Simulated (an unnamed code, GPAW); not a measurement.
# B/Na(110): work function by functional and basis

Aim: the work function of both faces of B/Na(110), and its spread over functionals and bases.

Program: GPAW 26.7.0 and the unnamed code. Level of theory: unnamed-code plane waves; slab in vacuum with a dipole correction, relaxation; PAW set soft_1, in the first sound run; inputs show where later runs differ. Results are calculated unless marked as measured.

Report form: the programs' logs are mostly left out.

### Step 1. Starting point

The cell holds 18 atoms: 16 Na and 2 B. Its edges and angles: a = 7.327 Å, b = 7.327 Å, c = 26.427 Å, α = 90.0°, β = 90.0°, γ = 70.5°. Vacuum lies along c.

### Step 2. Relaxation

Forces are removed first; all later runs use this geometry. The lowest 8 atoms are held at bulk positions and keep their forces.

Input file input.yaml:

```yaml
crystal:
  lattice:
    - [5.9821233688, -4.23, 0.0]
    - [5.9821233688, 4.23, 0.0]
    - [0.0, 0.0, 26.4268567906]
  atoms:
    - { symbol: Na, position: [0.0, 0.0, 0.3027223428] }
    - { symbol: Na, position: [0.25, 0.25, 0.4159049928] }
    - { symbol: Na, position: [0.0, 0.0, 0.5290876429] }
    - { symbol: Na, position: [0.25, 0.25, 0.642270293] }
    - { symbol: Na, position: [0.0, 0.5, 0.3027223428] }
    - { symbol: Na, position: [0.25, 0.75, 0.4159049928] }
    - { symbol: Na, position: [0.0, 0.5, 0.5290876429] }
    - { symbol: Na, position: [0.25, 0.75, 0.642270293] }
    - { symbol: Na, position: [0.5, 0.0, 0.3027223428] }
    - { symbol: Na, position: [0.75, 0.25, 0.4159049928] }
    - { symbol: Na, position: [0.5, 0.0, 0.5290876429] }
    - { symbol: Na, position: [0.75, 0.25, 0.642270293] }
    - { symbol: Na, position: [0.5, 0.5, 0.3027223428] }
    - { symbol: Na, position: [0.75, 0.75, 0.4159049928] }
    - { symbol: Na, position: [0.5, 0.5, 0.5290876429] }
    - { symbol: Na, position: [0.75, 0.75, 0.642270293] }
    - { symbol: B, position: [0.42, 0.42, 0.6972776572] }
    - { symbol: B, position: [0.92, 0.92, 0.6972776572] }
kpoints:
  mp_grid: { grid: [5, 5, 1] }
hamiltonian:
  xc: pbe
  pseudopotentials: { kind: paw, paw: { folder: soft_1 } }
scf:
  occupations: { method: fermi_dirac, width: 0.1 }
efield:
  axis: 3
  dipole_correction: true
  ramp_width: 0.05
relax:
  f_tol: 0.02
  max_steps: 60
  constraints: [{ sites: [0, 1, 4, 5, 8, 9, 12, 13] }]
output:
  write_potential: true
  write_density: true
  volumetric_format: npy
```

Started as:

```
$ dft run input.yaml --threads 4 --pin off --max-ram 8192MiB --backend cpu --events-out ev --progress --plain --runs-dir out
```

Elapsed: 11 min, on 4 threads of Arm Neoverse V1, shared host; peak memory 2.7 GiB; 43 min of CPU time.

Relaxation path (22 of 27):

| step | energy less that of the first step (eV) | largest force component (eV/Å) |
| --- | --- | --- |
| 1 | 0.0000 | 0.4121 |
| 2 | -0.2218 | 0.2938 |
| 3 | -0.3900 | 0.2263 |
| 5 | -0.7565 | 0.1456 |
| 6 | -0.8621 | 0.0959 |
| 7 | -0.9300 | 0.1330 |
| 8 | -1.0168 | 0.1876 |
| 10 | -1.3755 | 0.4853 |
| 11 | -1.6431 | 0.5693 |
| 12 | -1.9390 | 0.5339 |
| 13 | -2.2367 | 0.4235 |
| 15 | -2.6977 | 0.1499 |
| 16 | -2.8116 | 0.1112 |
| 17 | -2.8850 | 0.0507 |
| 18 | -2.9395 | 0.0789 |
| 20 | -2.9925 | 0.0371 |
| 21 | -3.0001 | 0.0216 |
| 22 | -3.0029 | 0.0198 |
| 23 | -3.0062 | 0.0260 |
| 25 | -3.0100 | 0.0178 |
| 26 | -3.0124 | 0.0179 |
| 27 | -3.0158 | 0.0082 |

Relaxation step 24 was tried and not accepted.

Forces are held to the 4 operations that the run works with; a distortion that breaks them can't arise in this run.

The atoms that moved most (Å):

| atom | dx | dy | dz | length |
| --- | --- | --- | --- | --- |
| B18 | -0.850 | 0.000 | -2.664 | 2.796 |
| B17 | -0.850 | 0.000 | -2.664 | 2.796 |
| Na8 | -1.309 | 0.000 | 0.336 | 1.351 |
| Na12 | -1.309 | 0.000 | 0.336 | 1.351 |
| Na16 | -1.333 | 0.000 | -0.182 | 1.346 |
| Na4 | -1.333 | 0.000 | -0.182 | 1.346 |
| Na11 | 0.281 | 0.000 | 0.278 | 0.395 |
| Na7 | 0.281 | 0.000 | 0.278 | 0.395 |

This step gave:

| Property | Result |
| --- | --- |
| free energy | -24087.0744 eV |
| smearing term TS | 0.3604 eV |
| symmetry operations | 4 |
| upper work function | 2.687 eV |
| lower work function | 2.892 eV |
| dipole along the normal | 0.05740 e·Å |
| dipole field | 0.007766 V/Å |
| vacuum level above | 1.986 eV |
| vacuum level below | 2.191 eV |

The electrostatic potential energy of an electron (with the applied field's), less the Fermi level, planar mean oscillates, so the rows of the table below give means over windows of 1 Å about each position, cut where the curve ends. Its maxima inside the range that stand out by 2 % of the span (Å: eV): 9.5: 1.83, 12.5: 1.85, 15.1: 1.09. Its minima: 7.9: -7.15, 11.0: -7.18, 14.1: -5.82, 17.0: -4.82.

The electrostatic potential energy of an electron (with the applied field's), less the Fermi level, planar mean by z; means over each step:

| z (Å) | electrostatic potential energy of an electron (with the applied field's), less the Fermi level, planar mean (eV) |
| --- | --- |
| 0 | 2.83 |
| 1 | 2.89 |
| 2 | 2.89 |
| 3 | 2.89 |
| 4 | 2.88 |
| 5 | 2.81 |
| 6 | 2.43 |
| 7 | 0.567 |
| 8 | -5.25 |
| 9 | 0.799 |
| 10 | 0.713 |
| 11 | -5.12 |
| 12 | 0.766 |
| 13 | 1.03 |
| 14 | -4.22 |
| 15 | 0.110 |
| 16 | -0.712 |
| 17 | -3.83 |
| 18 | 0.221 |
| 19 | 2.25 |
| 20 | 2.61 |
| 21 | 2.67 |
| 22 | 2.68 |
| 23 | 2.69 |
| 24 | 2.69 |
| 25 | 2.69 |
| 26 | 2.71 |

The valence density, planar mean oscillates, so the rows of the table below give means over windows of 3.08 Å about each position, cut where the curve ends. Its maxima inside the range that stand out by 2 % of the span (Å: e/Å³): 7.9: 0.918, 11.0: 0.946, 14.1: 0.785, 17.0: 0.625. Its minima: 9.5: 0.0294, 12.6: 0.0258, 15.0: 0.0855.

Valence density, planar mean against z; means over each step:

| z (Å) | valence density, planar mean (e/Å³) |
| --- | --- |
| 1.54 | 6.5e-6 |
| 4.62 | 0.00162 |
| 7.70 | 0.227 |
| 10.78 | 0.231 |
| 13.86 | 0.242 |
| 16.94 | 0.258 |
| 20.02 | 0.00252 |
| 23.10 | 1.4e-5 |

The relaxation lowered the energy of the cell by 3.02 eV.

### Step 3. The slab's potential

With the geometry fixed, the planar mean of the potential gives the vacuum level on each side.

This step: GPAW, PAW setups; slab in vacuum (GPAW 26.7.0).

Input file run.py:

```python
import json
import numpy as np
from ase import Atoms
from gpaw import GPAW, PW

slab = Atoms(
    ['Na', 'Na', 'Na', 'Na', 'Na', 'Na', 'Na', 'Na', 'Na', 'Na', 'Na', 'Na', 'Na', 'Na', 'Na', 'Na', 'B', 'B'],
    positions=[
        [0.00000, 0.00000, 8.00000],
        [2.99106, 0.00000, 10.99106],
        [0.08227, -0.00000, 13.91484],
        [1.65788, -0.00000, 16.79139],
        [2.99106, 2.11500, 8.00000],
        [5.98212, 2.11500, 10.99106],
        [3.27163, 2.11500, 14.26011],
        [4.67355, 2.11500, 17.30922],
        [2.99106, -2.11500, 8.00000],
        [5.98212, -2.11500, 10.99106],
        [3.27163, -2.11500, 14.26011],
        [4.67355, -2.11500, 17.30922],
        [5.98212, 0.00000, 8.00000],
        [8.97319, 0.00000, 10.99106],
        [6.06439, 0.00000, 13.91484],
        [7.64000, 0.00000, 16.79139],
        [4.17477, -0.00000, 15.76301],
        [10.15689, -0.00000, 15.76301]],
    cell=[[5.98212, -4.23, 0.0], [5.98212, 4.23, 0.0], [0.0, 0.0, 26.42686]],
    pbc=[True, True, False])

slab.calc = GPAW(mode=PW(500), xc='PBE', kpts={'size': (5, 5, 1), 'gamma': True},
                 occupations={'name': 'fermi-dirac', 'width': 0.1}, nbands='200%',
                 convergence={'density': 1e-05}, maxiter=200,
                 poissonsolver={'dipolelayer': 'xy'},
                 symmetry={'tolerance': 1e-3}, txt='slab.txt')
result = {}
energy = slab.get_potential_energy()
fermi = slab.calc.get_fermi_level()
v = slab.calc.get_electrostatic_potential().mean((0, 1)) - fermi
n = slab.calc.get_pseudo_density().mean((0, 1))
L = slab.cell[2, 2]
z = np.arange(len(v)) * L / len(v)
low, high = slab.positions[:, 2].min(), slab.positions[:, 2].max()
below, above = np.interp([low - 5.8, high + 5.8], z, v)
slopes = [np.interp(x, z, np.gradient(v, z)) for x in (low - 5.8, high + 5.8)]
eps = np.array([[slab.calc.get_eigenvalues(k, s) for k in range(len(slab.calc.get_ibz_k_points()))]
                for s in range(slab.calc.get_number_of_spins())]) - fermi
top, bottom = eps[eps < 0].max(), eps[eps > 0].min()
dipole = slab.get_dipole_moment()[2]
print(f'energy {energy:.4f} eV, Fermi level {fermi:.4f} eV, dipole {dipole:.5f} e A')
print(f'potential 5.8 A off the faces, from the Fermi level: lower {below:.4f} eV, upper {above:.4f} eV')
print(f'slope of the potential there: lower {slopes[0]:.5f}, upper {slopes[1]:.5f} eV/A')
print(f'nearest levels on the mesh: {top:.4f} and {bottom:.4f} eV')
print('magnetic moment', round(slab.get_magnetic_moment(), 3))
result.update(energy=energy, fermi=fermi, dipole=dipole, below=below, above=above, slopes=slopes, edges=[top, bottom],
              z=z.tolist(), v=v.tolist(), n=n.tolist(), positions=slab.positions.tolist(),
              forces=slab.get_forces(apply_constraint=False).tolist(), moments=slab.get_magnetic_moments().tolist())
json.dump(result, open('result.json', 'w'))
```

Started as:

```
$ OMP_NUM_THREADS=1 OPENBLAS_NUM_THREADS=1 python run.py
```

This step gave:

```
dipole along the normal                    : 0.05761 e·Å
levels nearest the Fermi level on the mesh : -2.36e-4, 0.04789 eV from the Fermi level
upper work function                        : 2.684 eV
lower work function                        : 2.891 eV
```

Table of electrostatic potential energy of an electron (without an applied field's), less the Fermi level, planar mean by z:

z (Å), electrostatic potential energy of an electron (without an applied field's), less the Fermi level, planar mean (eV) and a bar from the least value:
```
      0.0       2.79 ##############################
      0.5       2.89 ##############################
      1.0       2.89 ##############################
      1.5       2.89 ##############################
      2.0       2.89 ##############################
      2.5       2.89 ##############################
      3.0       2.89 ##############################
      3.5       2.89 ##############################
      4.0       2.88 ##############################
      4.5       2.86 ##############################
      5.0       2.82 ##############################
      5.5       2.72 #############################
      6.0       2.48 ############################
      6.5       1.95 ##########################
      7.0       0.86 ####################
      7.5      -1.35 ##########
      8.0      -3.49 
      8.5      -1.08 ###########
      9.0       1.19 ######################
      9.5       1.83 #########################
     10.0       1.13 ######################
     10.5      -1.16 ###########
     11.0      -3.39 
     11.5      -1.07 ###########
     12.0       1.14 ######################
     12.5       1.85 #########################
     13.0       1.36 #######################
     13.5      -0.45 ##############
     14.0      -2.45 #####
     14.5      -0.96 ############
     15.0       1.04 #####################
     15.5      -0.27 ###############
     16.0      -0.99 ############
     16.5      -0.74 #############
     17.0      -1.98 #######
     17.5      -1.14 ###########
     18.0       0.78 ####################
     18.5       1.81 #########################
     19.0       2.29 ###########################
     19.5       2.52 ############################
     20.0       2.61 #############################
     20.5       2.66 #############################
     21.0       2.67 #############################
     21.5       2.68 #############################
     22.0       2.68 #############################
     22.5       2.68 #############################
     23.0       2.68 #############################
     23.5       2.68 #############################
     24.0       2.68 #############################
     24.5       2.68 #############################
     25.0       2.68 #############################
     25.5       2.68 #############################
     26.0       2.69 #############################
```

Pseudo valence density, planar mean against z:

z (Å), pseudo valence density, planar mean (e/Å³) and a bar:
```
      3.0      0.000 
      3.5      0.000 
      4.0      0.000 
      4.5      0.001 
      5.0      0.001 
      5.5      0.003 
      6.0      0.006 
      6.5      0.012 #
      7.0      0.025 #
      7.5      0.174 ########
      8.0      0.651 ##############################
      8.5      0.168 ########
      9.0      0.037 ##
      9.5      0.030 #
     10.0      0.034 ##
     10.5      0.187 #########
     11.0      0.656 ##############################
     11.5      0.162 #######
     12.0      0.033 ##
     12.5      0.026 #
     13.0      0.030 #
     13.5      0.157 #######
     14.0      0.543 #########################
     14.5      0.306 ##############
     15.0      0.089 ####
     15.5      0.102 #####
     16.0      0.113 #####
     16.5      0.272 ############
     17.0      0.463 #####################
     17.5      0.300 ##############
     18.0      0.043 ##
     18.5      0.011 #
     19.0      0.006 
     19.5      0.003 
     20.0      0.001 
     20.5      0.001 
     21.0      0.000 
     21.5      0.000 
     22.0      0.000
```

Force by atom:

| atom | x (eV/Å) | y (eV/Å) | z (eV/Å) | size |
| --- | --- | --- | --- | --- |
| Na1 | 0.0039 | 0.0000 | 0.0199 | 0.0203 |
| Na2 | -0.0025 | 0.0000 | 0.0535 | 0.0535 |
| Na3 | -0.0070 | 0.0000 | -0.0027 | 0.0075 |
| Na4 | -0.0026 | 0.0000 | 0.0019 | 0.0032 |
| Na5 | -0.0039 | 0.0000 | 0.0175 | 0.0180 |
| Na6 | 0.0111 | 0.0000 | -0.0808 | 0.0816 |
| Na7 | 0.0048 | 0.0000 | -0.0058 | 0.0076 |
| Na8 | -0.0013 | 0.0000 | -0.0090 | 0.0091 |
| Na9 | -0.0039 | 0.0000 | 0.0175 | 0.0180 |
| Na10 | 0.0111 | 0.0000 | -0.0808 | 0.0816 |
| Na11 | 0.0048 | 0.0000 | -0.0058 | 0.0076 |
| Na12 | -0.0013 | 0.0000 | -0.0090 | 0.0091 |
| Na13 | 0.0039 | 0.0000 | 0.0199 | 0.0203 |
| Na14 | -0.0025 | 0.0000 | 0.0535 | 0.0535 |
| Na15 | -0.0070 | 0.0000 | -0.0027 | 0.0075 |
| Na16 | -0.0026 | 0.0000 | 0.0019 | 0.0032 |
| B17 | -0.0026 | 0.0000 | 0.0057 | 0.0063 |
| B18 | -0.0026 | 0.0000 | 0.0057 | 0.0063 |

The potential is flat to 6.5e-4 eV/Å where it is read, so the vacuum is wide enough. The geometry is the other program's minimum; here the largest force on a free atom is 0.0091 eV/Å.

### Step 4. OptPBE vdW: xc = "optPBE-vdW"

The same geometry under optPBE-vdW, to see how far the functional moves the levels against the vacuum (the van der Waals functionals take revPBE setups).

Edit run.py of step 3 so:

```diff
@@ -29,3 +29,3 @@
 
-slab.calc = GPAW(mode=PW(500), xc='PBE', kpts={'size': (5, 5, 1), 'gamma': True},
+slab.calc = GPAW(mode=PW(500), xc='optPBE-vdW', kpts={'size': (5, 5, 1), 'gamma': True},
                  occupations={'name': 'fermi-dirac', 'width': 0.1}, nbands='200%',
```

Numbers from this step:

```
dipole along the normal                    : 0.04632 e·Å
levels nearest the Fermi level on the mesh : -0.007412, 0.05053 eV from the Fermi level
upper work function                        : 2.830 eV
lower work function                        : 2.997 eV
```

The electrostatic potential energy of an electron (without an applied field's), less the Fermi level, planar mean oscillates, so the rows of the table below give means over windows of 1 Å about each position, cut where the curve ends. Its maxima inside the range that stand out by 2 % of the span (Å: eV): 9.4: 1.79, 12.6: 1.86, 15.1: 1.06, 16.2: -0.406. Its minima: 8.0: -3.49, 10.9: -3.39, 14.1: -2.52, 15.8: -1.60, 17.1: -2.03.

Table of electrostatic potential energy of an electron (without an applied field's), less the Fermi level, planar mean by z; means over each step:

| z (Å) | electrostatic potential energy of an electron (without an applied field's), less the Fermi level, planar mean (eV) |
| --- | --- |
| 0 | 2.97 |
| 1 | 3.00 |
| 2 | 3.00 |
| 3 | 2.99 |
| 4 | 2.98 |
| 5 | 2.89 |
| 6 | 2.48 |
| 7 | 0.691 |
| 8 | -2.60 |
| 9 | 0.885 |
| 10 | 0.826 |
| 11 | -2.50 |
| 12 | 0.896 |
| 13 | 1.13 |
| 14 | -1.82 |
| 15 | 0.424 |
| 16 | -0.892 |
| 17 | -1.61 |
| 18 | 0.636 |
| 19 | 2.33 |
| 20 | 2.72 |
| 21 | 2.81 |
| 22 | 2.83 |
| 23 | 2.83 |
| 24 | 2.83 |
| 25 | 2.83 |
| 26 | 2.84 |

The pseudo valence density, planar mean oscillates, so the rows of the table below give means over windows of 3.02 Å about each position, cut where the curve ends. Its maxima inside the range that stand out by 2 % of the span (Å: e/Å³): 7.9: 0.665, 10.9: 0.679, 14.2: 0.561, 17.0: 0.464. Its minima: 9.6: 0.0291, 12.6: 0.0258, 15.1: 0.0855.

The pseudo valence density, planar mean by z; means over each step:

| z (Å) | pseudo valence density, planar mean (e/Å³) |
| --- | --- |
| 1.51 | 1.1e-5 |
| 4.53 | 0.00143 |
| 7.55 | 0.177 |
| 10.57 | 0.183 |
| 13.59 | 0.188 |
| 16.61 | 0.217 |
| 19.63 | 0.00473 |
| 22.65 | 4.7e-5 |

Force by atom:

| atom | x (eV/Å) | y (eV/Å) | z (eV/Å) | size |
| --- | --- | --- | --- | --- |
| Na1 | 0.0035 | 0.0000 | 0.0048 | 0.0060 |
| Na2 | -0.0034 | 0.0000 | 0.0663 | 0.0664 |
| Na3 | 0.0312 | 0.0000 | -0.0479 | 0.0572 |
| Na4 | -0.0383 | 0.0000 | 0.0350 | 0.0518 |
| Na5 | -0.0035 | 0.0000 | 0.0040 | 0.0053 |
| Na6 | 0.0121 | 0.0000 | -0.0635 | 0.0646 |
| Na7 | -0.0247 | 0.0000 | -0.0595 | 0.0644 |
| Na8 | 0.0202 | -0.0001 | 0.0622 | 0.0654 |
| Na9 | -0.0035 | 0.0000 | 0.0040 | 0.0053 |
| Na10 | 0.0121 | 0.0000 | -0.0635 | 0.0646 |
| Na11 | -0.0247 | 0.0000 | -0.0595 | 0.0644 |
| Na12 | 0.0202 | 0.0001 | 0.0622 | 0.0654 |
| Na13 | 0.0035 | 0.0000 | 0.0048 | 0.0060 |
| Na14 | -0.0035 | 0.0000 | 0.0663 | 0.0664 |
| Na15 | 0.0312 | 0.0000 | -0.0479 | 0.0571 |
| Na16 | -0.0383 | 0.0000 | 0.0350 | 0.0519 |
| B17 | 0.0030 | 0.0000 | -0.0013 | 0.0033 |
| B18 | 0.0030 | 0.0000 | -0.0013 | 0.0033 |

The upper face's work function is 2.830 eV, against 2.684 eV in the first plane-wave PBE run at this geometry.

### Step 5. Self-consistent run: xc = "LDA"

The same geometry under LDA, to see how far the functional moves the levels against the vacuum.

Edit run.py of step 4 so:

```diff
@@ -29,3 +29,3 @@
 
-slab.calc = GPAW(mode=PW(500), xc='optPBE-vdW', kpts={'size': (5, 5, 1), 'gamma': True},
+slab.calc = GPAW(mode=PW(500), xc='LDA', kpts={'size': (5, 5, 1), 'gamma': True},
                  occupations={'name': 'fermi-dirac', 'width': 0.1}, nbands='200%',
```

Numbers from this step:

```yaml
dipole_along_the_normal: 0.05322 e·Å
levels_nearest_the_fermi_level_on_the_mesh: -0.01232, 6.23e-4 eV from the Fermi level
upper_work_function: 2.816 eV
lower_work_function: 3.007 eV
```

The upper face's work function is 2.816 eV, against 2.684 eV in the first plane-wave PBE run at this geometry.

### Step 6. Self-consistent run: xc = "vdW-DF2"

The same geometry under vdW-DF2, to see how far the functional moves the levels against the vacuum (the van der Waals functionals take revPBE setups).

Edit run.py of step 5 so:

```diff
@@ -29,3 +29,3 @@
 
-slab.calc = GPAW(mode=PW(500), xc='LDA', kpts={'size': (5, 5, 1), 'gamma': True},
+slab.calc = GPAW(mode=PW(500), xc='vdW-DF2', kpts={'size': (5, 5, 1), 'gamma': True},
                  occupations={'name': 'fermi-dirac', 'width': 0.1}, nbands='200%',
```

This step gave:

- dipole along the normal: 0.03969 e·Å
- levels nearest the Fermi level on the mesh: -0.01729, 0.05921 eV from the Fermi level
- upper work function: 2.957 eV
- lower work function: 3.100 eV

The upper face's work function is 2.957 eV, against 2.684 eV in the first plane-wave PBE run at this geometry.

### Step 7. Real-space grid: mode = "fd"

A real-space grid is a second complete basis, so it checks the plane-wave result.

Edit run.py of step 6 so:

```diff
@@ -3,3 +3,3 @@
 from ase import Atoms
-from gpaw import GPAW, PW
+from gpaw import GPAW
 
@@ -29,3 +29,3 @@
 
-slab.calc = GPAW(mode=PW(500), xc='vdW-DF2', kpts={'size': (5, 5, 1), 'gamma': True},
+slab.calc = GPAW(mode='fd', h=0.18, xc='PBE', kpts={'size': (5, 5, 1), 'gamma': True},
                  occupations={'name': 'fermi-dirac', 'width': 0.1}, nbands='200%',
```

Numbers from this step:

```yaml
dipole_along_the_normal: 0.05761 e·Å
levels_nearest_the_fermi_level_on_the_mesh: -2.87e-4, 0.04827 eV from the Fermi level
upper_work_function: 2.684 eV
lower_work_function: 2.890 eV
```

The upper face's work function is 2.684 eV, against 2.684 eV in the first plane-wave PBE run at this geometry.

### Step 8. Result by level

Results by setting:

| no. | run | upper work function (eV) | lower work function (eV) |
| --- | --- | --- | --- |
| 1 | pw | 2.684 | 2.891 |
| 2 | optPBE vdW | 2.830 | 2.997 |
| 3 | LDA | 2.816 | 3.007 |
| 4 | vdW DF2 | 2.957 | 3.100 |
| 5 | fd | 2.684 | 2.890 |

(Part 1 of 2 ends here.)

[Logs are printed without paths, hosts, clocks, repeated set-up lines and the standing remarks that a program may print on its own settings, such as how far it seeks lower states.]

[Hosts, paths, dates, database ids (printed as entryN), source tags and the programs' standing remarks are cut or masked in the printed files.]
